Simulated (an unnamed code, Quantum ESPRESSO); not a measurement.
# puckered GeS, 1 layer: biaxial strain by an ASE script, part 2 of 2

Aim: band edges, gap and stiffness of puckered GeS, 1 layer under biaxial strain.

Quantum ESPRESSO 7.5; plane-wave DFT, PBE, GBRV ultrasoft pseudopotentials; geometry by the unnamed code with PAW datasets.

So far: The structure; Geometry from the unnamed code.

## (3) The script

Under ESM bc1 levels count from the vacuum, or from the mean of the two vacuum levels where the sheet has a dipole, so band edges at unlike strains can be compared.

Level of this step: plane-wave DFT, PBE, GBRV ultrasoft pseudopotentials (Quantum ESPRESSO 7.5).

Contents of run.py:

```python
import json
import numpy as np
from ase import Atoms
from ase.calculators.espresso import Espresso, EspressoProfile

profile = EspressoProfile(command='mpirun -n 2 pw.x -nk 2', pseudo_dir='../pseudo')
pseudopotentials = {'Ge': 'ge_pbe_v1.4.uspp.F.UPF', 'S': 's_pbe_v1.4.uspp.F.UPF'}
system = {'ecutwfc': 40, 'ecutrho': 200, 'occupations': 'smearing', 'smearing': 'fd', 'degauss': 0.002}


def calculator(name, kpts, **extra):
    data = dict(control=dict(tprnfor=True, verbosity='high', disk_io='none'),
                system=system | extra,
                electrons=dict(conv_thr=1e-09, mixing_beta=0.4, mixing_mode='plain',
                               electron_maxstep=100))
    return Espresso(profile=profile, directory=name, pseudopotentials=pseudopotentials, kpts=kpts, input_data=data)


def centre(atoms):
    z = atoms.positions[:, 2]
    atoms.positions[:, 2] -= (z.max() + z.min()) / 2  # ESM wants the slab about z = 0
    return atoms

sheet = Atoms(
    ['Ge', 'S', 'S', 'Ge'],
    scaled_positions=[
        [0.0692933663, 0.0000000000, 0.4262490057],
        [0.4307077805, 0.5000000000, 0.4394905442],
        [0.9307064835, 0.0000000000, 0.5605094613],
        [0.5692923696, 0.5000000000, 0.5737509889]],
    cell=[
        [4.538889350530, 0.000000000000, 0.000000000000],
        [0.000000000000, 3.635364715501, 0.000000000000],
        [0.000000000000, 0.000000000000, 17.440000000000]],
    pbc=True)

rows = []
for strain in [-0.03, -0.015, 0.0, 0.015, 0.03]:
    atoms = sheet.copy()
    atoms.set_cell(sheet.cell.array * [[1 + strain], [1 + strain], [1]], scale_atoms=True)
    atoms = centre(atoms)
    atoms.calc = calculator(f's{strain:+.3f}', (8, 12, 1), assume_isolated='esm', esm_bc='bc1', nbnd=24)
    energy = atoms.get_potential_energy()
    levels = np.array([atoms.calc.get_eigenvalues(kpt=i) for i in range(len(atoms.calc.get_ibz_k_points()))])
    top, bottom = levels[:, 19].max(), levels[:, 20].min()
    direct = (levels[:, 20] - levels[:, 19]).min()
    rows.append([strain, energy, top, bottom, direct])
    print(f'strain {strain:+.3f}: E = {energy:.5f} eV, valence top {top:.3f}, conduction bottom {bottom:.3f}, '
          f'gap {bottom - top:.3f}, least direct gap {direct:.3f} eV')

x, energy, top, bottom, direct = np.array(rows).T
area = np.linalg.norm(np.cross(*sheet.cell[:2]))
stiffness = np.polyfit(x, energy, 2)[0] / area * 16.0218  # C11 + C12, heights clamped
print(f'valence and conduction edges move by {np.polyfit(x, top, 1)[0]:.2f} and {np.polyfit(x, bottom, 1)[0]:.2f} eV per unit biaxial strain')
print(f'C11 + C12 with clamped heights: {stiffness:.1f} N/m')
json.dump(dict(rows=rows, stiffness=stiffness), open('result.json', 'w'))
```

Run with:

```bash
OMP_NUM_THREADS=1 python run.py
```

The program printed:

```text
strain -0.030: E = -6470.32187 eV, valence top -4.918, conduction bottom -3.397, gap 1.521, least direct gap 1.593 eV
strain -0.015: E = -6470.38156 eV, valence top -5.050, conduction bottom -3.317, gap 1.733, least direct gap 1.739 eV
strain +0.000: E = -6470.40003 eV, valence top -5.124, conduction bottom -3.332, gap 1.792, least direct gap 1.887 eV
strain +0.015: E = -6470.38312 eV, valence top -5.192, conduction bottom -3.356, gap 1.836, least direct gap 2.035 eV
strain +0.030: E = -6470.33589 eV, valence top -5.260, conduction bottom -3.378, gap 1.881, least direct gap 2.178 eV
valence and conduction edges move by -5.51 and -0.01 eV per unit biaxial strain
C11 + C12 with clamped heights: 76.8 N/m
```

The input that ASE wrote for the first run, and its log:

```
&CONTROL
   verbosity        = 'high'
   tprnfor          = .true.
   disk_io          = 'none'
   pseudo_dir       = '../pseudo'
/
&SYSTEM
   nbnd             = 24
   ecutwfc          = 40
   ecutrho          = 200
   occupations      = 'smearing'
   degauss          = 0.002
   smearing         = 'fd'
   assume_isolated  = 'esm'
   esm_bc           = 'bc1'
   ntyp             = 2
   nat              = 4
   ibrav            = 0
/
&ELECTRONS
   electron_maxstep = 100
   conv_thr         = 1e-09
   mixing_mode      = 'plain'
   mixing_beta      = 0.4
/
&IONS
/
&CELL
/
&FCP
/
&RISM
/
ATOMIC_SPECIES
Ge 72.63 ge_pbe_v1.4.uspp.F.UPF
S 32.06 s_pbe_v1.4.uspp.F.UPF

K_POINTS automatic
8 12 1  0 0 0

CELL_PARAMETERS angstrom
4.40272267001410 0.00000000000000 0.00000000000000
0.00000000000000 3.52630377403597 0.00000000000000
0.00000000000000 0.00000000000000 17.44000000000000

ATOMIC_POSITIONS angstrom
Ge 0.3050794747 0.0000000000 -1.2862172935  
S 1.8962869094 1.7631518870 -1.0552848621  
S 4.0976425340 0.0000000000 1.0552850522  
Ge 2.5064364215 1.7631518870 1.2862172935
```

```text
Program PWSCF v.7.5 starts
[citation notice left out]

     Parallel version (MPI & OpenMP), running on       2 processor cores
     Number of MPI processes:                 2
     Threads/MPI process:                     1

     MPI processes distributed on     1 nodes
[... 1 line left out ...]

Warning: card &CELL ignored
Warning: card &FCP ignored
Warning: card &RISM ignored

     Current dimensions of program PWSCF are:
     Max number of different atomic species (ntypx) = 10
     Max number of k-points (npk) =  40000
     Max angular momentum in pseudopotentials (lmaxx) =  4
     Message from routine setup:
     using ibrav=0 with symmetry is DISCOURAGED, use correct ibrav instead

     K-points division:     npool     =       2
     Subspace diagonalization in iterative solution of the eigenvalue problem:
     a serial algorithm will be used

     G-vector sticks info
     --------------------
     sticks:   dense  smooth     PW     G-vecs:    dense   smooth      PW
     Sum         873     707    213                87201    62563   10305

     Using Slab Decomposition

     bravais-lattice index     =            0
     lattice parameter (alat)  =       8.3199  a.u.
     unit-cell volume          =    1827.1918 (a.u.)^3
     number of atoms/cell      =            4
     number of atomic types    =            2
     number of electrons       =        40.00
     number of Kohn-Sham states=           24
     kinetic-energy cutoff     =      40.0000  Ry
     charge density cutoff     =     200.0000  Ry
     scf convergence threshold =      1.0E-09
     mixing beta               =       0.4000
     number of iterations used =            8  plain     mixing
     Exchange-correlation=  SLA  PW   PBX  PBC
                           (   1   4   3   4   0   0   0)

     Effective Screening Medium Method
     =================================
     Boundary Conditions: Vacuum-Slab-Vacuum
     total charge in unit cell        =   0.0000
     grid points for fit at edges     =        4

[... 10 lines left out ...]
     PseudoPot. # 1 for Ge read from file:
     ../pseudo/ge_pbe_v1.4.uspp.F.UPF
     Pseudo is Ultrasoft + core correction, Zval = 14.0
     Generated by new atomic code, or converted to UPF format
     Using radial grid of  873 points,  6 beta functions with:
                l(1) =   0
                l(2) =   0
                l(3) =   1
                l(4) =   1
                l(5) =   2
                l(6) =   2
     Q(r) pseudized with  8 coefficients,  rinner =    1.400   1.400   1.400
                                                       1.400   1.400

     PseudoPot. # 2 for S  read from file:
     ../pseudo/s_pbe_v1.4.uspp.F.UPF
     Pseudo is Ultrasoft + core correction, Zval =  6.0
     Generated by new atomic code, or converted to UPF format
     Using radial grid of  907 points,  6 beta functions with:
                l(1) =   0
[... 822 lines left out ...]
     estimated scf accuracy    <          8.7E-10 Ry
     smearing contrib. (-TS)   =      -0.00000000 Ry
     internal energy E=F+TS    =    -475.55992769 Ry

     The total energy is F=E-TS. E is the sum of the following terms:
     one-electron contribution =     745.99403656 Ry
     hartree contribution      =    -358.99397977 Ry
     xc contribution           =    -133.38613194 Ry
     ewald contribution        =    -729.17385254 Ry

     convergence has been achieved in  23 iterations

     negative rho (up, down):  6.515E-05 0.000E+00

     Forces acting on atoms (cartesian axes, Ry/au):

     atom    1 type  1   force =    -0.01611169    0.00000000   -0.00955935
     atom    2 type  2   force =     0.01611169    0.00000000   -0.00276987
     atom    3 type  2   force =     0.01611169    0.00000000    0.00276987
     atom    4 type  1   force =    -0.01611169   -0.00000000    0.00955935
     The non-local contrib.  to forces
     atom    1 type  1   force =     0.65108700    0.00000000    0.77876461
     atom    2 type  2   force =    -0.12625369    0.00000000    0.15359674
     atom    3 type  2   force =    -0.12625369    0.00000000   -0.15359674
     atom    4 type  1   force =     0.65108700    0.00000000   -0.77876461
     The ionic contribution  to forces
     atom    1 type  1   force =    -3.53028487   -0.00000000  -65.64268382
     atom    2 type  2   force =     3.53028186    0.00000000  -24.85094802
     atom    3 type  2   force =     3.53028722   -0.00000000   24.85092755
     atom    4 type  1   force =    -3.53028422    0.00000000   65.64270429
     The local contribution  to forces
     atom    1 type  1   force =     2.86980227    0.00000000   64.86502208
     atom    2 type  2   force =    -3.39448961    0.00000000   24.70289917
     atom    3 type  2   force =    -3.39445580    0.00000000  -24.70288984
     atom    4 type  1   force =     2.87161635    0.00000001  -64.86502729
     The core correction contribution to forces
     atom    1 type  1   force =    -0.00772888    0.00000000   -0.01078407
     atom    2 type  2   force =     0.00653892   -0.00000000   -0.00836965
     atom    3 type  2   force =     0.00653399    0.00000000    0.00836967
     atom    4 type  1   force =    -0.00749904    0.00000000    0.01078414
     The Hubbard contrib.    to forces
     atom    1 type  1   force =     0.00000000    0.00000000    0.00000000
     atom    2 type  2   force =     0.00000000    0.00000000    0.00000000
     atom    3 type  2   force =     0.00000000    0.00000000    0.00000000
     atom    4 type  1   force =     0.00000000    0.00000000    0.00000000
     The SCF correction term to forces
     atom    1 type  1   force =    -0.00003117    0.00000000    0.00012952
     atom    2 type  2   force =    -0.00000458   -0.00000000    0.00004633
     atom    3 type  2   force =    -0.00000458   -0.00000000   -0.00004633
     atom    4 type  1   force =    -0.00003117   -0.00000000   -0.00012952

     Total force =     0.035163     Total SCF correction =     0.000200
     Message from routine punch:
     Nothing written, as per user request (disk_io='none')

[... 1 line left out ...]

[... 1 line left out ...]

[... 1 line left out ...]

[... 3 lines left out ...]

[... 1 line left out ...]

[... 2 lines left out ...]

[... 1 line left out ...]

[... 1 line left out ...]

=------------------------------------------------------------------------------=
   JOB DONE.
=------------------------------------------------------------------------------=
```

This step gave:

```
biaxial stiffness : 76.82 N/m
```

Band edge from the vacuum level against biaxial strain:

| biaxial strain (%) | valence top (eV) | conduction bottom (eV) |
| --- | --- | --- |
| -3.00 | -4.92 | -3.40 |
| -1.50 | -5.05 | -3.32 |
| 0.00 | -5.12 | -3.33 |
| 1.50 | -5.19 | -3.36 |
| 3.00 | -5.26 | -3.38 |

Table of gap by biaxial strain:

```
biaxial strain (%)  on the mesh (eV)  least direct (eV)
             -3.00              1.52               1.59
             -1.50              1.73               1.74
              0.00              1.79               1.89
              1.50              1.84               2.03
              3.00              1.88               2.18
```

Energy over the lowest against biaxial strain:

```
biaxial strain (%)  energy over the lowest (meV)
             -3.00                          78.2
             -1.50                          18.5
              0.00                             0
              1.50                          16.9
              3.00                          64.1
```

## (4) The script: LDA, GBRV ultrasoft

Level of this step: plane-wave DFT, LDA, GBRV ultrasoft pseudopotentials (Quantum ESPRESSO 7.5).

run.py, as its differences from the input of step 3:

```diff
@@ -6,3 +6,3 @@
 profile = EspressoProfile(command='mpirun -n 2 pw.x -nk 2', pseudo_dir='../pseudo')
-pseudopotentials = {'Ge': 'ge_pbe_v1.4.uspp.F.UPF', 'S': 's_pbe_v1.4.uspp.F.UPF'}
+pseudopotentials = {'Ge': 'ge_lda_v1.4.uspp.F.UPF', 'S': 's_lda_v1.4.uspp.F.UPF'}
 system = {'ecutwfc': 40, 'ecutrho': 200, 'occupations': 'smearing', 'smearing': 'fd', 'degauss': 0.002}
```

Run with:

```bash
OMP_NUM_THREADS=1 python run.py
```

The program printed:

```text
strain -0.030: E = -6454.52501 eV, valence top -5.150, conduction bottom -3.710, gap 1.440, least direct gap 1.502 eV
strain -0.015: E = -6454.50362 eV, valence top -5.276, conduction bottom -3.657, gap 1.619, least direct gap 1.646 eV
strain +0.000: E = -6454.44481 eV, valence top -5.343, conduction bottom -3.684, gap 1.659, least direct gap 1.795 eV
strain +0.015: E = -6454.35407 eV, valence top -5.411, conduction bottom -3.709, gap 1.702, least direct gap 1.943 eV
strain +0.030: E = -6454.23621 eV, valence top -5.478, conduction bottom -3.732, gap 1.745, least direct gap 2.059 eV
valence and conduction edges move by -5.28 and -0.65 eV per unit biaxial strain
C11 + C12 with clamped heights: 69.3 N/m
```

This step gave:

| Property | Result |
| --- | --- |
| biaxial stiffness | 69.31 N/m |

Band edge from the vacuum level against biaxial strain:

| biaxial strain (%) | valence top (eV) | conduction bottom (eV) |
| --- | --- | --- |
| -3.00 | -5.15 | -3.71 |
| -1.50 | -5.28 | -3.66 |
| 0.00 | -5.34 | -3.68 |
| 1.50 | -5.41 | -3.71 |
| 3.00 | -5.48 | -3.73 |

Table of gap by biaxial strain:

| biaxial strain (%) | on the mesh (eV) | least direct (eV) |
| --- | --- | --- |
| -3.00 | 1.44 | 1.50 |
| -1.50 | 1.62 | 1.65 |
| 0.00 | 1.66 | 1.79 |
| 1.50 | 1.70 | 1.94 |
| 3.00 | 1.75 | 2.06 |

The energy over the lowest by biaxial strain:

| biaxial strain (%) | energy over the lowest (meV) |
| --- | --- |
| -3.00 | 0 |
| -1.50 | 21.4 |
| 0.00 | 80.2 |
| 1.50 | 171 |
| 3.00 | 289 |

## (5) The script, with ecutwcf = 40

One more run, with a changed input.

Level of this step: plane-wave DFT, PBE, GBRV ultrasoft pseudopotentials (Quantum ESPRESSO 7.5).

run.py, as its differences from the input of step 3:

```diff
@@ -7,3 +7,3 @@
 pseudopotentials = {'Ge': 'ge_pbe_v1.4.uspp.F.UPF', 'S': 's_pbe_v1.4.uspp.F.UPF'}
-system = {'ecutwfc': 40, 'ecutrho': 200, 'occupations': 'smearing', 'smearing': 'fd', 'degauss': 0.002}
+system = {'ecutwfc': 40, 'ecutrho': 200, 'occupations': 'smearing', 'smearing': 'fd', 'degauss': 0.002, 'ecutwcf': 40}
 
@@ -14,3 +14,3 @@
                 electrons=dict(conv_thr=1e-09, mixing_beta=0.4, mixing_mode='plain',
-                               electron_maxstep=100))
+                               electron_maxstep=60))
     return Espresso(profile=profile, directory=name, pseudopotentials=pseudopotentials, kpts=kpts, input_data=data)
@@ -37,3 +37,3 @@
 rows = []
-for strain in [-0.03, -0.015, 0.0, 0.015, 0.03]:
+for strain in [-0.03, -0.015, 0.0]:
     atoms = sheet.copy()
```

Run with:

```bash
OMP_NUM_THREADS=1 python run.py
```

The program printed:

```text
subprocess.CalledProcessError: the calculator's command failed
```

The input that ASE wrote for the run that failed, and its log:

```
&CONTROL
   verbosity        = 'high'
   tprnfor          = .true.
   disk_io          = 'none'
   pseudo_dir       = '../pseudo'
/
&SYSTEM
   nbnd             = 24
   ecutwfc          = 40
   ecutrho          = 200
   occupations      = 'smearing'
   degauss          = 0.002
   smearing         = 'fd'
   assume_isolated  = 'esm'
   esm_bc           = 'bc1'
   ecutwcf          = 40
   ntyp             = 2
   nat              = 4
   ibrav            = 0
/
&ELECTRONS
   electron_maxstep = 60
   conv_thr         = 1e-09
   mixing_mode      = 'plain'
   mixing_beta      = 0.4
/
&IONS
/
&CELL
/
&FCP
/
&RISM
/
ATOMIC_SPECIES
Ge 72.63 ge_pbe_v1.4.uspp.F.UPF
S 32.06 s_pbe_v1.4.uspp.F.UPF

K_POINTS automatic
8 12 1  0 0 0

CELL_PARAMETERS angstrom
4.40272267001410 0.00000000000000 0.00000000000000
0.00000000000000 3.52630377403597 0.00000000000000
0.00000000000000 0.00000000000000 17.44000000000000

ATOMIC_POSITIONS angstrom
Ge 0.3050794747 0.0000000000 -1.2862172935  
S 1.8962869094 1.7631518870 -1.0552848621  
S 4.0976425340 0.0000000000 1.0552850522  
Ge 2.5064364215 1.7631518870 1.2862172935
```

```text
Program PWSCF v.7.5 starts
[citation notice left out]

     Parallel version (MPI & OpenMP), running on       2 processor cores
     Number of MPI processes:                 2
     Threads/MPI process:                     1

     MPI processes distributed on     1 nodes
[... 1 line left out ...]

 %%%%%%%%%%%%%%%%%%%%%%%%%%%%%%%%%%%%%%%%%%%%%%%%%%%%%%%%%%%%%%%%%%%%%%%%%%%%%%
     Error in routine  read_namelists (1):
      bad line in namelist &system: "   ecutwcf          = 40" (error could be in the previous line)
 %%%%%%%%%%%%%%%%%%%%%%%%%%%%%%%%%%%%%%%%%%%%%%%%%%%%%%%%%%%%%%%%%%%%%%%%%%%%%%

     stopping ...
```

The program refused the input before any cycle.

A key was misspelt on purpose.

The namelist reader stops at a key that the namelist doesn't hold; the line has to be put right or, where the proper key already stands in the input, deleted.

## (6) The arithmetic

Under equal strain ε in the plane, E = A ((C11 + C22)/2 + C12) ε². From the points at ±1.5 %: d²E/dε² = (18.47 + 16.90 − 2 × 0.00) meV / 0.015² = 157 eV, and 157/(2 × 16.501 Å²) × 16.02 = 76 N/m.

## (7) Outcome

| Quantity | Value |
| --- | --- |
| (C11 + C22)/2 + C12, heights clamped, PBE, GBRV ultrasoft | 77 N/m |
| gap on the mesh at zero strain, PBE, GBRV ultrasoft | 1.79 eV |
| valence top below the vacuum at zero strain, PBE, GBRV ultrasoft | 5.12 eV |
| (C11 + C22)/2 + C12, heights clamped, LDA, GBRV ultrasoft | 69 N/m |
| gap on the mesh at zero strain, LDA, GBRV ultrasoft | 1.66 eV |
| valence top below the vacuum at zero strain, LDA, GBRV ultrasoft | 5.34 eV |

**Reading.** The sheet's biaxial stiffness comes to 77 N/m and its gap at zero strain to 1.79 eV (PBE, GBRV ultrasoft). From −3 % to +3 % the gap on the mesh goes from 1.52 to 1.88 eV; it is indirect at every strain. The valence top and conduction bottom bend along the series, so the script's straight-line slope describes them poorly. Heights are clamped under strain, which makes a sheet with several atomic planes too stiff. Zero strain is the PBE cell; under LDA the energy is lowest at or beyond the end of the range, so its stiffness is taken away from its own minimum. Semilocal gaps are too small. Spin-orbit coupling is left out; depending on the atoms that carry the levels of interest, it can split and shift them by some tens of meV.

[Logs are printed without paths, hosts, clocks, repeated set-up lines and the standing remarks that a program may print on its own settings, such as how far it seeks lower states.]

[Hosts, paths, dates, database ids (printed as entryN), source tags and the programs' standing remarks are cut or masked in the printed files.]

[Maps of the electrostatic potential energy from the unnamed code leave out the sawtooth potential of an applied field or a dipole correction, so their vacuum need not be flat; planar profiles and work functions include it.]
